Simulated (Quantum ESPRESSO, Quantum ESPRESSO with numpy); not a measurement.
# What limits the mobility in CsH (invented, zincblende type)

Estimate the carrier mobilities of CsH (invented, zincblende type) from masses, dielectric constants, phonons and deformation potentials. The cell was relaxed beforehand at this level; its volume lies 15.6 % over that of the starting entry.

Calculated with Quantum ESPRESSO 7.5; DFT PBE, scalar-relativistic, plane waves, GBRV ultrasoft pseudopotentials.

Report form: the programs' logs are mostly left out.

### Step 1. The starting structure

It takes space group F-43m (No. 216, cubic). Conventional cell: a = 6.995 Å, b = 6.995 Å, c = 6.995 Å, α = 90.00°, β = 90.00°, γ = 90.00°. Nearest to Cs lie 4 H at 3.03 Å. Nearest to H lie 4 Cs at 3.03 Å. Farther neighbours are not listed.

### Step 2. Ground state

The self-consistent density of the unstrained cell, on which its band runs build.

File scf.in:

```
&control
   calculation = 'scf'
   prefix = 'x'
   outdir = './tmp'
   pseudo_dir = './pseudo'
   tprnfor = .true.
   tstress = .true.
/
&system
   ibrav = 0
   nat = 2
   ntyp = 2
   ecutwfc = 40.0
   ecutrho = 240.0
   occupations = 'fixed'
   nbnd = 7
/
&electrons
   conv_thr = 1.0d-12
   mixing_beta = 0.7
   electron_maxstep = 100
/
ATOMIC_SPECIES
 Cs    132.9055  Cs.upf
 H       1.0080  H.upf
CELL_PARAMETERS angstrom
     0.000000000    3.497397160    3.497397160
     3.497397160    0.000000000    3.497397160
     3.497397160    3.497397160    0.000000000
ATOMIC_POSITIONS crystal
 Cs     0.000000000   0.000000000   0.000000000
 H      0.250000000   0.250000000   0.250000000
K_POINTS automatic
 6 6 6 0 0 0
```

Run with:

```bash
OMP_NUM_THREADS=1 mpirun -n 4 pw.x -nk 4 -in scf.in > scf.out
```

The job ended after 3.8 s (4 MPI ranks of Arm Neoverse V1, shared host; peak memory 0.09 GiB; 15 s of CPU time).

This step gave:

| Item | Value |
| --- | --- |
| free energy | -874.1337 eV |
| energy per atom | -437.0669 eV |
| volume per atom | 42.78 Å³ |
| pressure | 0 GPa |
| gap on the ground-state mesh | 2.883 eV |

At this level the gap is 2.88 eV on the k-mesh of the self-consistent run, which can miss the band edges.

### Step 3. Curvature at the band edges

The curvature is taken from levels at small steps around each extremum, in 13 directions and at two step lengths.

File bands.in:

```
&control
  verbosity = 'high'
   calculation = 'bands'
   prefix = 'x'
   outdir = './tmp'
   pseudo_dir = './pseudo'
/
&system
  nbnd = 13
   ibrav = 0
   nat = 2
   ntyp = 2
   ecutwfc = 40.0
   ecutrho = 240.0
   occupations = 'fixed'
/
&electrons
  diago_full_acc = .true.
  diago_thr_init = 1.0d-9
   conv_thr = 1.0d-12
   mixing_beta = 0.7
   electron_maxstep = 100
/
ATOMIC_SPECIES
 Cs    132.9055  Cs.upf
 H       1.0080  H.upf
CELL_PARAMETERS angstrom
     0.000000000    3.497397160    3.497397160
     3.497397160    0.000000000    3.497397160
     3.497397160    3.497397160    0.000000000
ATOMIC_POSITIONS crystal
 Cs     0.000000000   0.000000000   0.000000000
 H      0.250000000   0.250000000   0.250000000
K_POINTS crystal
 106
   0.000000000 -0.500000000 -0.500000000 1
   0.000000000 -0.477734878 -0.477734878 1
   0.022265122 -0.500000000 -0.477734878 1
   0.022265122 -0.477734878 -0.500000000 1
   0.015743819 -0.484256181 -0.468512363 1
  -0.015743819 -0.484256181 -0.500000000 1
   0.015743819 -0.468512363 -0.484256181 1
  -0.015743819 -0.500000000 -0.484256181 1
      [... 98 more points cut here ...]
```

Run with:

```bash
OMP_NUM_THREADS=1 mpirun -n 4 pw.x -nk 4 -in bands.in > bands.out
```

Elapsed: 23 s, on 4 MPI ranks; peak memory 0.08 GiB; 92 s of CPU time.

This step gave:

- gap: 2.874 eV
- least direct gap at the extrema: 2.912 eV

Principal masses from central differences at 0.008 and 0.03 1/Å; none where several bands meet, where no mass tensor could be fitted or where the gap at the point is too small for a parabola; 0.04 and 0.08 1/Å away from Γ, extrapolated to zero step, since the plane-wave count jumps with k. Band extrema:

| band | point | k1 | k2 | k3 | valleys in the zone | degeneracy | E - E_VBM (eV) | direct gap there (eV) | m1 (m_e) | m2 (m_e) | m3 (m_e) | DOS mass of one valley (m_e) | conductivity mass (m_e) | non-parabolicity (1/eV) |
| --- | --- | --- | --- | --- | --- | --- | --- | --- | --- | --- | --- | --- | --- | --- |
| conduction | X | 0 | -0.5 | 0.5 | 3 | 1 | 2.874 | 2.912 | 0.694 | 0.694 | 3.14 | 1.15 | 0.937 | - |
| valence | W | 0.25 | -0.5 | -0.25 | 6 | 1 | 0 | 3.54 | 2.88 | 2.88 | 8.14 | 4.07 | 3.67 | - |

The refined gap is 2.874 eV, 10 meV under the value on the ground-state mesh, which misses an extremum. Spin–orbit coupling is left out, and with these heavy atoms it can move the edges and change the masses.

### Step 4. Deformation potentials

Levels of different cells share no zero. Differences between bands need none; single edges are taken against the potential at the nuclei and a deep semicore band.

This step: DFT PBE, scalar-relativistic, plane waves, GBRV ultrasoft pseudopotentials (Quantum ESPRESSO with numpy post-processing).

Numbers from this step:

- bulk modulus: 6.5 GPa
- conduction volume potential: 1.818 eV, from the deepest semicore band
- valence volume potential: 1.22 eV, from the deepest semicore band
- C11: 7.3 GPa
- C12: 6 GPa
- C44: 3 GPa
- Ξu of the X valleys: -1.19 eV, Herring-Vogt Xi_u of that conduction valley
- effective acoustic potentials: 2.07 eV, electrons, as the scattering model takes them: the volume part, with a shear part where a uniaxial potential or b and d were obtained; below cubic symmetry the r.m.s. over the strain directions that were run, each counted once
- volume deformation potential of the gap: 0.598 eV, dE_gap/dlnV
- pressure coefficient of the gap: -92.5 meV/GPa

Central differences at +-0.01; hydro per unit volume strain; trig: xy = yz = xz; mean over a degenerate set; potential at the nuclei: smooth potential under a Gaussian of 0.2 Å, mean over atoms; neither reference gives absolute potentials. Deformation, by row:

```
strain        band  point  kx (Å⁻¹)  ky (Å⁻¹)  kz (Å⁻¹)  dE/d(strain), from the electrostatic potential at the nuclei (eV)  the same from the deepest semicore band (eV)  lowest branch less the mean (eV)  highest branch less the mean (eV)
 hydro  conduction      X    -0.898         0         0                                                              1.561                                         1.818                                 -                                  -
 hydro     valence      W    -0.898    -0.449         0                                                              0.963                                          1.22                                 -                                  -
    zz  conduction      X    -0.898         0         0                                                              1.958                                         2.215                                 -                                  -
    zz  conduction      X         0         0    -0.898                                                              0.768                                         1.025                                 -                                  -
    zz     valence      W    -0.898    -0.449         0                                                              1.064                                         1.321                                 -                                  -
    zz     valence      W    -0.898         0    -0.449                                                              0.764                                         1.021                                 -                                  -
  trig  conduction      X    -0.898         0         0                                                             -0.017                                        -0.016                                 -                                  -
  trig     valence      W    -0.898    -0.449         0                                                              0.003                                         0.003                                 -                                  -
```

One per cent more volume, by uniform scaling, moves the gap of 2.87 eV by +6 meV.

### Step 5. Linear response at Γ

The response to fields and displacements at Γ gives ε∞, the Born charges and the optical modes.

This step: DFT PBE, scalar-relativistic, plane waves, GBRV ultrasoft pseudopotentials (Quantum ESPRESSO 7.5).

File ph.in:

```
phonons
&inputph
   prefix = 'x'
   outdir = './tmp'
   fildyn = 'g.dyn'
   tr2_ph = 1.0d-16
   epsil = .true.
/
0.000000000 0.000000000 0.000000000
```

scf.in is that of step 2.

Run with:

```bash
OMP_NUM_THREADS=1 mpirun -n 4 ph.x -nk 4 -in ph.in > ph.out
```

The job ended after 44 s (4 MPI ranks; peak memory 0.24 GiB; 2.9 min of CPU time).

Numbers from this step:

```
Γ frequencies : -0.93, -0.93, -0.93, 454.8, 454.8, 454.8 cm⁻¹ (negative: imaginary), no sum rule, no LO-TO term
Γ symmetry    : T_2 G_15 P_4 I+R, T_2 G_15 P_4 I+R, T_2 G_15 P_4 I+R, T_2 G_15 P_4 I+R, T_2 G_15 P_4 I+R, T_2 G_15 P_4 I+R
```

ε∞:

```
2.51 0.00 0.00
0.00 2.51 0.00
0.00 0.00 2.51
```

Born charge (rows field, columns displacement), before the sum rule (e), principal values of the symmetric part by kind of site:

```csv
atom,atoms with these values,low,middle,high,mean
Cs1,1,1.00,1.00,1.00,1.00
H2,1,-1.00,-1.00,-1.00,-1.00
```

In full for Cs1:

```
1.00 0.00 0.00
0.00 1.00 0.00
0.00 0.00 1.00
```

Normalised displacements of the dynamical-matrix file; no sum rule. Modes at Γ, with each element's share of the kinetic energy:

| mode | frequency (cm⁻¹) | symmetry | Cs % | H % |
| --- | --- | --- | --- | --- |
| 1 | -0.9 | T_2 G_15 P_4 I+R | 99 | 1 |
| 2 | -0.9 | T_2 G_15 P_4 I+R | 99 | 1 |
| 3 | -0.9 | T_2 G_15 P_4 I+R | 99 | 1 |
| 4 | 454.8 | T_2 G_15 P_4 I+R | 1 | 99 |
| 5 | 454.8 | T_2 G_15 P_4 I+R | 1 | 99 |
| 6 | 454.8 | T_2 G_15 P_4 I+R | 1 | 99 |

Displacements in mode 4 (454.8 cm⁻¹), the largest set to 1:
```
Cs1  0.00 -0.01  0.00
H2   0.58  1.00 -0.20
```

The ε∞ is isotropic, 2.51. Mean Born charge (rows field, columns displacement), before the sum rule: Cs1 1.00, H2 -1.00 e.

### Step 6. Modes, infrared intensities and the static constant

The dynamical matrix is diagonalised with the sum rule, and the modes' dipoles give the ionic part of the static constant.

File dynmat.in:

```
&input
   fildyn = 'g.dyn'
   asr = 'simple'
   fileig = 'dynmat.eig'
   lperm = .true.
/
```

Run with:

```bash
dynmat.x -in dynmat.in > dynmat.out
```

Run time: 0.46 s. Hardware: 1 thread; peak memory 0.24 GiB.

This step gave:

* frequencies: 0, 0, 0, 454.8, 454.8, 454.8 cm⁻¹

Unit eigenvectors of the mass-weighted matrix after the sum rule; no LO-TO term. Modes at Γ, with each element's share of the kinetic energy:

| mode | frequency (cm⁻¹) | symmetry | Cs % | H % |
| --- | --- | --- | --- | --- |
| 1 | 0.0 | T_2 G_15 P_4 I+R | 99 | 1 |
| 2 | 0.0 | T_2 G_15 P_4 I+R | 99 | 1 |
| 3 | 0.0 | T_2 G_15 P_4 I+R | 99 | 1 |
| 4 | 454.8 | T_2 G_15 P_4 I+R | 1 | 99 |
| 5 | 454.8 | T_2 G_15 P_4 I+R | 1 | 99 |
| 6 | 454.8 | T_2 G_15 P_4 I+R | 1 | 99 |

Each mode apart, no LO-TO term. Infrared lines, with heights relative to the strongest:

| position (cm⁻¹) | lines merged | label | IR intensity, relative |
| --- | --- | --- | --- |
| 455 | 3 | T_2 G_15 P_4 I+R | 100 |

ε₀ (ions relaxed, fixed cell):

```
5.30 0.00 0.00
0.00 5.30 0.00
0.00 0.00 5.30
```

The highest mode in this list at Γ, 454.8 cm⁻¹, is mostly motion of H (99 % of the kinetic energy). The strongest infrared line lies at 455 cm⁻¹ (T_2 G_15 P_4 I+R).

### Step 7. Zone-centre modes with the field of longitudinal waves

File dynmat.in:

```
&input
   fildyn = 'g.dyn'
   asr = 'simple'
   fileig = 'dynmat.eig'
   q(1) = 1.0
   q(2) = 0.0
   q(3) = 0.0
/
```

Run with:

```bash
dynmat.x -in dynmat.in > dynmat.out
```

Wall time 0.46 s (1 thread); peak memory 0.24 GiB.

Numbers from this step:

* frequencies: 0, 0, 0, 454.8, 454.8, 661.4 cm⁻¹

### Step 8. Models fed with these numbers

The masses and dielectric data now enter closed formulas: Feynman's polaron for polar coupling, and, with the potentials and the stiffness, relaxation times for acoustic, polar and impurity scattering.

This step: DFT PBE, scalar-relativistic, plane waves, GBRV ultrasoft pseudopotentials (Quantum ESPRESSO with numpy post-processing).

Parabolic valleys; elastic rates added, polar scattering with in-scattering (Rode's ladder). Electrons at 300 K, model:

```
n = N_ionised (cm^-3)  mobility (cm²/Vs)  |S| (uV/K)  conductivity (S/cm)  power factor (uW/cm K²)
              1.00e15               38.1        1153              0.00611                  0.00812
              1.00e16               37.4         956               0.0599                   0.0547
              1.00e17               33.9         763                0.544                    0.316
              1.00e18               24.9         576                 3.98                     1.32
              1.00e19               16.2         382                 25.9                     3.79
              1.00e20               15.2         179                  243                     7.74
```

Isotropic Froehlich model, one effective LO mode; binding, v, w, mass and radius near 0 K, while the mobility takes v and w at 300 K. Polarons, by row:

```csv
carrier,Froehlich alpha,alpha hw (meV),Feynman binding energy (meV),v,w,model mass v²/w² (band masses),radius (Å),Hellwarth mobility at 300 K (cm²/Vs)
electron,2.9,238,249,3.36,2.52,1.78,9.09,11.7
hole,5.47,448,497,4.3,1.96,4.81,3.17,0.779
```

300 K, model. Mobility, electron, mobility against carriers:

| carriers (cm^-3) | mobility, electron, mobility (cm²/Vs) |
| --- | --- |
| 1.0e15 | 38.1 |
| 1.0e16 | 37.4 |
| 1.0e17 | 33.9 |
| 1.0e18 | 24.9 |
| 1.0e19 | 16.2 |
| 1.0e20 | 15.2 |

Models at n = N_ionised = 1e16 cm^-3; no intervalley or optical deformation scattering. The electron mobility by temperature; values in cm²/Vs:

```
temperature (K)  Hellwarth polaron  acoustic  polar optical  impurity  total
            100               2690       590          40400      1830    336
            150                161       321           1740      2940    207
            200               42.1       209            348      4170    112
            300               11.7       114           62.7      6870   37.4
            400               6.42      73.7           24.8      9870   17.7
            500               4.56      52.8           13.9     13100   10.7
            700               3.15      31.9           7.22     20200   5.81
```

Models at n = N_ionised = 1e16 cm^-3; no intervalley or optical deformation scattering. The hole mobility, Hellwarth polaron by temperature:

```csv
temperature (K),"hole mobility, Hellwarth polaron (cm²/Vs)"
100,177
150,11.2
200,2.93
300,0.779
400,0.409
500,0.287
700,0.206
```

Formulas: α = (e²/4πε₀ħ)(1/ε∞ − 1/ε₀)√(m/2ħω) with the density-of-states mass of one valley; Feynman's variational v and w at temperature (Ōsaka), with Hellwarth's mobility on the conductivity mass; acoustic rate ∝ D² kT g(E)/C; Brooks–Herring impurities; elastic rates added at each energy, and the polar term solved with its in-scattering on Rode's ladder of energies E ± ħω; hydrogenic level 13.6 eV · m/ε₀² on the conductivity mass. The relaxation-time rows were computed again from the same inputs, since a first pass had left out the in-scattering and read low.

The models took:

| Quantity | Value |
| --- | --- |
| masses from | DFT PBE, scalar-relativistic, plane waves, GBRV ultrasoft pseudopotentials  |
| coupling from | DFT PBE, scalar-relativistic, plane waves, GBRV ultrasoft pseudopotentials  |
| ε∞ | 2.506  |
| ε static | 5.298  |
| LO energy | 82 meV, effective (Hellwarth-Biaggio B) |
| longitudinal modulus | 9.2 GPa |
| potential reference | deepest semicore band  |
| electron DOS mass | 1.15 m_e, one valley and band |
| electron conductivity mass | 0.937 m_e |
| electron valleys or bands | 3  |
| electron deformation potential | 2.07 eV (0.5 at least) |
| hole DOS mass | 4.07 m_e, one valley and band |
| hole conductivity mass | 3.67 m_e |
| hole valleys or bands | 6  |

### Step 9. Summary of results

```
electron polaron                           : α = 2.9, binding 249 meV, Hellwarth mobility (polar modes) 11.7 cm²/Vs at 300 K
hole polaron                               : α = 5.47, binding 497 meV, Hellwarth mobility (polar modes) 0.779 cm²/Vs at 300 K
electron mobility, model, 300 K, 1e17 cm⁻³ : 33.9 cm²/Vs
```

The relaxation-time mobilities include in-scattering, computed again from the inputs after a first pass without it. Both carriers couple with intermediate strength. No relaxation-time mobility is given for the hole: its polar coupling is too strong for a scattering picture. The continuum model cannot tell whether a carrier traps itself on a few atoms, as holes do in many halides and oxides. The polaron radius of the hole lies under the size of the cell, where the continuum picture fails. Two models stand side by side: the polaron model dresses the carrier and counts polar modes alone, while the relaxation-time model keeps the bare mass and adds acoustic and impurity scattering, so their mobilities need not agree. Hellwarth's formula also reads low where kT is well under the phonon energy, by about 3kT/2ħω. For electrons at 300 K and 1e16 cm⁻³ the polar optical scattering limits the model's mobility. These are closed-form models on parabolic, isotropic bands, good for trends. They leave out intervalley, optical deformation and piezoelectric scattering, so where polar coupling is weak the mobilities can be several times too high, for holes up to ten times. Semilocal functionals usually give gaps that are too small, and light masses that are too light along with them. Spin–orbit coupling is left out, which can shift and split bands of the heavier elements. The structure was built on a prototype and is not known to exist; its stability against other structures was not tested.

[Launcher and loader lines and one remark on files are left out of these logs.]

[Logs are printed without paths, hosts, clocks, repeated set-up lines and the standing remarks that a program may print on its own settings, such as how far it seeks lower states.]

[Hosts, paths, dates, database ids (printed as entryN), source tags and the programs' standing remarks are cut or masked in the printed files.]
